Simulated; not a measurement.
# Gap series from Co(0001) / 4.75 Å vacuum / Co(0001), part 2 of 2

Wanted: the decay constant and apparent barrier from a series of gaps about Co(0001) / 4.75 Å vacuum / Co(0001).

unnamed code; plane-wave DFT, PBE, PAW files, collinear spin; density and current solved under bias between two reservoirs (Landauer), atoms on ideal sites; PAW set soft_1.

So far. Step 2 (Gap of 4.75 Å): ELF in the ca plane at fractional y = 0.333, with atoms of Co within 0.2 Å of it. It is the smooth field of the valence electrons, not physical close to the nuclei.

## 2. Gap of 4.75 Å (continued)

Electrostatic potential energy in the ca plane at fractional y = 0.333, with atoms of Co within 0.2 Å of it. With pseudopotentials it is smooth inside the atoms' cores, unlike the true potential.

Ten even steps from '0' (-33 eV) to '9' (18 eV), each cell a mean:
```
84114888788851137887888620278888899999999999
61001799899720006898898300048988999999999999
50001799999710005899998200038999999999999999
71002788889730016888898400058888999999999999
85225887678863248887788732478877899999999999
98778985458987789864578887888744689999999999
98889985347998889863478988898643689999999999
88668886468887678875578876788755799999999999
```
Columns run along c (16.0 Å, from fractional 0.72 to 0.97 of the cell; values clipped at the 3rd and 97th percentile), rows up along a (2.5 Å). Atoms in or near the plane, at fractional coordinates: Co at (0.73, 0.67), Co at (0.79, 0.67), Co at (0.86, 0.67).

I/V at 0.6 V is 0.06432 G0 per cell. The conductance at 0 V is 1.7 times that: the 0 V transmission averaged over ±0.3 eV is 0.096; the step from there to 0.064 is the change of the transmission under bias.

By hand: at 0.6 V the transmission averages 0.0646 per spin between −V/2 and V/2, so I ≈ G0 T V = 7.748×10⁻⁵ S × 0.0646 × 0.6 V = 3.0e-6 A, against 3.0e-6 A from the program's sum.

## 3. Gap of 6.5 Å, plane to plane

The gap changes to 6.5 Å.

The cell differs from the one that the last finished run ended in (c 63.732 → 65.482 Å).

Contents of input.yaml:

```yaml
crystal:
  lattice:
    - [2.5054, 0.0, 0.0]
    - [-1.2527, 2.1697400466, 0.0]
    - [0.0, 0.0, 65.4823]
  atoms:
    - { symbol: Co, position: [0.3333333333, 0.6666666667, 0.1068991162], spin: 2.0 }
    - { symbol: Co, position: [0.6666666667, 0.3333333333, 0.1381235845], spin: 2.0 }
    - { symbol: Co, position: [0.3333333333, 0.6666666667, 0.1693480528], spin: 2.0 }
    - { symbol: Co, position: [0.6666666667, 0.3333333333, 0.2005725211], spin: 2.0 }
    - { symbol: Co, position: [0.3333333333, 0.6666666667, 0.2317969894], spin: 2.0 }
    - { symbol: Co, position: [0.6666666667, 0.3333333333, 0.2630214577], spin: 2.0 }
    - { symbol: Co, position: [0.3333333333, 0.6666666667, 0.294245926], spin: 2.0 }
    - { symbol: Co, position: [0.6666666667, 0.3333333333, 0.3254703943], spin: 2.0 }
    - { symbol: Co, position: [0.3333333333, 0.6666666667, 0.3566948626], spin: 2.0 }
    - { symbol: Co, position: [0.6666666667, 0.3333333333, 0.3879193309], spin: 2.0 }
    - { symbol: Co, position: [0.3333333333, 0.6666666667, 0.4191437992], spin: 2.0 }
    - { symbol: Co, position: [0.6666666667, 0.3333333333, 0.4503682675], spin: 2.0 }
    - { symbol: Co, position: [0.6666666667, 0.3333333333, 0.5496317325], spin: 2.0 }
    - { symbol: Co, position: [0.3333333333, 0.6666666667, 0.5808562008], spin: 2.0 }
    - { symbol: Co, position: [0.6666666667, 0.3333333333, 0.6120806691], spin: 2.0 }
    - { symbol: Co, position: [0.3333333333, 0.6666666667, 0.6433051374], spin: 2.0 }
    - { symbol: Co, position: [0.6666666667, 0.3333333333, 0.6745296057], spin: 2.0 }
    - { symbol: Co, position: [0.3333333333, 0.6666666667, 0.705754074], spin: 2.0 }
    - { symbol: Co, position: [0.6666666667, 0.3333333333, 0.7369785423], spin: 2.0 }
    - { symbol: Co, position: [0.3333333333, 0.6666666667, 0.7682030106], spin: 2.0 }
    - { symbol: Co, position: [0.6666666667, 0.3333333333, 0.7994274789], spin: 2.0 }
    - { symbol: Co, position: [0.3333333333, 0.6666666667, 0.8306519472], spin: 2.0 }
    - { symbol: Co, position: [0.6666666667, 0.3333333333, 0.8618764155], spin: 2.0 }
    - { symbol: Co, position: [0.3333333333, 0.6666666667, 0.8931008838], spin: 2.0 }
magnetization:
  spin_polarized: true
kpoints:
  mp_grid: { grid: [9, 9, 1] }
hamiltonian:
  xc: pbe
  pseudopotentials: { kind: paw, paw: { folder: soft_1 } }
scf:
  occupations: { method: fermi_dirac, width: 0.1 }
  max_iter: 80
output:
  current_voltage:
    leads: [[5, 7], [17, 19]]
    bias: [0.6]
    kmesh: [20, 20]
    de: 0.036
    electrode_ends: [11, 12]
  write_potential: true
  write_density: true
  volumetric_format: npy
```

The run is started by

```console
> dft run input.yaml --threads 4 --pin off --max-ram 15360MiB --backend cpu --events-out ev --progress --plain --runs-dir out
```

Numbers of over 12 decimals in the logs are rounded to 6 here.

Output:

```text
[...]
Crystal: 24 atoms, lattice volume = 355.966 Å³
Basis set: ecut = 420 eV, 6933 PW (Γ)
Bands: 274, of which v1, the nominal top of the filled ones, is band 204 counted from 1 (203 counted from 0)
Symmetry: 12 space group operations
[...]
k-points: 12 of 81 (time reversal used)
[...]
Starting moments: Σ|m| = 48 μB on 24 of 24 sites
[...]
k-point 11 ↓: bands = [... 200 lower, 13.3396, 13.3396, 13.3873, 13.3873, 13.3874, 13.3874, 13.3946, 13.3946, ... 66 higher]
--- Current–voltage curve ---
[...]
electrodes : end at 29.49 and 35.99 Å
  density    : 291 bands, filled at a thermal energy of 1.000e-1 eV; current at 300 K
[...]
At 0 V the conductance is 4.0917e-7 S, 7.5269e12 S/m².
[key lines of the parts left out:]
SCF converged after 16 iterations
Magnetization: 38.4399 μB (223.2200 up, 184.7800 down)
Free energy (F): -123025.024905 eV
Fermi energy:    12.447742 eV
```

Elapsed: 20 min, on 4 threads of Arm Neoverse V1, shared host; peak memory 3.6 GiB; 78 min of CPU time.

Numbers from this step:

* free energy: -123025.0249 eV
* energy at zero smearing: -123024.6181 eV
* Fermi energy: 12.45 eV
* absolute magnetization: 42.70 μB
* conductance at 0 V: 7.53e12 S/m²
* conductance at 0 V per cell: 0.005281 G₀
* current at 0.6 V: 1.20e-7 A
* voltage drop at 0.6 V: 0.5980 V
* I/V at the lowest positive bias, per cell: 0.002585 G₀

Cell area 5.436 Å². The current through one cell by bias:

```tsv
bias (V)	I (nA)	current ampere up (nA)	current_ampere down (nA)
0.000	0	0	0
0.600	120	57.1	63.1
```

I/V at 0.6 V is 0.002585 G0 per cell, against 0.06432 at 4.75 Å. The conductance at 0 V is 2.0 times that: the 0 V transmission averaged over ±0.3 eV is 0.0057; the step from there to 0.0026 is the change of the transmission under bias.

## 4. The sweep at 3.25 Å, gap 3.25 A, plane to plane

The electrodes are moved to 3.25 Å; the physical settings stay.

The cell differs from the one that the last finished run ended in (c 65.482 → 62.232 Å).

Contents of input.yaml:

```yaml
crystal:
  lattice:
    - [2.5054, 0.0, 0.0]
    - [-1.2527, 2.1697400466, 0.0]
    - [0.0, 0.0, 62.2323]
  atoms:
    - { symbol: Co, position: [0.3333333333, 0.6666666667, 0.112481782], spin: 2.0 }
    - { symbol: Co, position: [0.6666666667, 0.3333333333, 0.145336907], spin: 2.0 }
    - { symbol: Co, position: [0.3333333333, 0.6666666667, 0.1781920321], spin: 2.0 }
    - { symbol: Co, position: [0.6666666667, 0.3333333333, 0.2110471572], spin: 2.0 }
    - { symbol: Co, position: [0.3333333333, 0.6666666667, 0.2439022823], spin: 2.0 }
    - { symbol: Co, position: [0.6666666667, 0.3333333333, 0.2767574073], spin: 2.0 }
    - { symbol: Co, position: [0.3333333333, 0.6666666667, 0.3096125324], spin: 2.0 }
    - { symbol: Co, position: [0.6666666667, 0.3333333333, 0.3424676575], spin: 2.0 }
    - { symbol: Co, position: [0.3333333333, 0.6666666667, 0.3753227825], spin: 2.0 }
    - { symbol: Co, position: [0.6666666667, 0.3333333333, 0.4081779076], spin: 2.0 }
    - { symbol: Co, position: [0.3333333333, 0.6666666667, 0.4410330327], spin: 2.0 }
    - { symbol: Co, position: [0.6666666667, 0.3333333333, 0.4738881578], spin: 2.0 }
    - { symbol: Co, position: [0.6666666667, 0.3333333333, 0.5261118422], spin: 2.0 }
    - { symbol: Co, position: [0.3333333333, 0.6666666667, 0.5589669673], spin: 2.0 }
    - { symbol: Co, position: [0.6666666667, 0.3333333333, 0.5918220924], spin: 2.0 }
    - { symbol: Co, position: [0.3333333333, 0.6666666667, 0.6246772175], spin: 2.0 }
    - { symbol: Co, position: [0.6666666667, 0.3333333333, 0.6575323425], spin: 2.0 }
    - { symbol: Co, position: [0.3333333333, 0.6666666667, 0.6903874676], spin: 2.0 }
    - { symbol: Co, position: [0.6666666667, 0.3333333333, 0.7232425927], spin: 2.0 }
    - { symbol: Co, position: [0.3333333333, 0.6666666667, 0.7560977177], spin: 2.0 }
    - { symbol: Co, position: [0.6666666667, 0.3333333333, 0.7889528428], spin: 2.0 }
    - { symbol: Co, position: [0.3333333333, 0.6666666667, 0.8218079679], spin: 2.0 }
    - { symbol: Co, position: [0.6666666667, 0.3333333333, 0.854663093], spin: 2.0 }
    - { symbol: Co, position: [0.3333333333, 0.6666666667, 0.887518218], spin: 2.0 }
magnetization:
  spin_polarized: true
kpoints:
  mp_grid: { grid: [9, 9, 1] }
hamiltonian:
  xc: pbe
  pseudopotentials: { kind: paw, paw: { folder: soft_1 } }
scf:
  occupations: { method: fermi_dirac, width: 0.1 }
  max_iter: 80
output:
  current_voltage:
    leads: [[5, 7], [17, 19]]
    bias: [0.6]
    kmesh: [20, 20]
    de: 0.036
    electrode_ends: [11, 12]
  write_potential: true
  write_density: true
  volumetric_format: npy
```

Output:

```text
[...]
Crystal: 24 atoms, lattice volume = 338.299 Å³
Basis set: ecut = 420 eV, 6573 PW (Γ)
Bands: 274, of which v1, the nominal top of the filled ones, is band 204 counted from 1 (203 counted from 0)
Symmetry: 12 space group operations
[...]
k-points: 12 of 81 (time reversal used)
[...]
Starting moments: Σ|m| = 48 μB on 24 of 24 sites
[...]
k-point 11 ↓: bands = [... 200 lower, 14.2436, 14.2462, 14.2858, 14.2898, 14.2924, 14.2935, 14.2936, 14.2970, ... 66 higher]
--- Current–voltage curve ---
[...]
electrodes : end at 29.49 and 32.74 Å
  density    : 288 bands, filled at a thermal energy of 1.000e-1 eV; current at 300 K
[...]
At 0 V the conductance is 2.3187e-5 S, 4.2654e14 S/m².
[key lines of the parts left out:]
SCF converged after 16 iterations
Magnetization: 38.4068 μB (223.2034 up, 184.7966 down)
Free energy (F): -123025.422287 eV
Fermi energy:    13.349651 eV
```

It took 19 min on 4 threads; peak memory 3.5 GiB; 75 min of CPU time.

This step gave:

```
free energy                               : -123025.4223 eV
energy at zero smearing                   : -123025.0171 eV
Fermi energy                              : 13.35 eV
magnetization                             : 38.41 μB
absolute magnetization                    : 42.64 μB
conductance at 0 V                        : 4.27e14 S/m²
conductance at 0 V per cell               : 0.2993 G₀
current at 0.6 V                          : 1.30e-5 A
voltage drop at 0.6 V                     : 0.4981 V
I/V at the lowest positive bias, per cell : 0.2802 G₀
```

Cell area 5.436 Å². Table of current through one cell by bias:

```tsv
bias (V)	I (μA)	current ampere up (μA)	current_ampere down (μA)
0.000	0	0	0
0.600	13.0	8.95	4.08
```

I/V at 0.6 V is 0.2802 G0 per cell, against 0.002585 at 6.5 Å.

By hand for the two widest gaps: β = ln(0.0643/0.00259) / (6.5 − 4.75) Å = 1.84 Å⁻¹, and ħ²β²/8m = 0.9525 eV Å² × β² = 3.21 eV.

## 5. All levels side by side

Times are for 4 threads of Arm Neoverse V1, shared host. The runs compared:

```tsv
no.	gap (A, plane to plane)	I/V at the lowest positive bias, per cell (G₀)	current at 0.6 V (A)	time	memory (GiB)
1	3.25	0.2802	1.30e-5	19 min	3.5
2	4.75	0.06432	2.99e-6	20 min	4.0
3	6.5	0.002585	1.20e-7	20 min	3.6
```

The runs together. Table of transmission per spin at 0 V, zone mean by energy, zero at the Fermi level:

```tsv
energy (eV)	3.25	4.75	6.5
-0.288	0.278	0.0918	0.00419
-0.252	0.277	0.0869	0.00330
-0.216	0.284	0.102	0.00302
-0.180	0.278	0.103	0.00364
-0.144	0.286	0.101	0.0117
-0.108	0.290	0.100	0.00660
-0.072	0.302	0.116	0.00748
-0.036	0.286	0.116	0.00646
0.000	0.298	0.114	0.00372
0.036	0.294	0.102	0.00439
0.072	0.306	0.102	0.0183
0.108	0.318	0.0821	0.00333
0.144	0.361	0.0892	0.00365
0.180	0.371	0.0909	0.00439
0.216	0.383	0.0763	0.00464
0.252	0.390	0.0844	0.00539
0.288	0.391	0.0754	0.00238
```

## 6. Outcome

```json
{"I/V at 0.6 V, gap 3.25 Å": "0.2802 G0 per cell", "I/V at 0.6 V, gap 4.75 Å": "0.06432 G0 per cell", "I/V at 0.6 V, gap 6.5 Å": "0.002585 G0 per cell", "decay constant β over all gaps": "1.45 Å⁻¹", "decay constant β between the two widest gaps": "1.84 Å⁻¹", "apparent barrier ħ²β²/8m from the widest gaps": "3.21 eV"}
```

In words: Between the two widest gaps the current (at 0.6 V) falls by a factor of 6.3 per ångström (β = 1.8 Å⁻¹), an apparent barrier of 3.2 eV. The gaps are counted from plane to plane of nuclei. Over all gaps β is 1.5 Å⁻¹, lower, since the current saturates towards contact (0.28 G0 per cell at 3.25 Å). An apparent barrier under the work function is expected while the two surface potentials overlap. The conductance at 0 V is 1.7 times I/V at 4.75 Å and 2.0 times I/V at 6.5 Å. At 6.5 Å the 0 V transmission averaged over ±0.3 eV is 0.0057; the step from there to 0.0026 is the change of the transmission under bias. The decay is taken from the current. At 0.6 V the share of the bias that falls between the cuts in the two leads rises from 83 % at 3.25 Å to 99.7 % at 6.5 Å. On every other k-point the current at 6.5 Å differs by up to 27 % (at 0.6 V), so the mesh isn't converged. One magnetic start was tried, and the two spins conduct in parallel without mixing.

[Logs are printed without paths, hosts, clocks, repeated set-up lines and the standing remarks that a program may print on its own settings, such as how far it seeks lower states.]

[Hosts, paths, dates, database ids (printed as entryN), source tags and the programs' standing remarks are cut or masked in the printed files.]
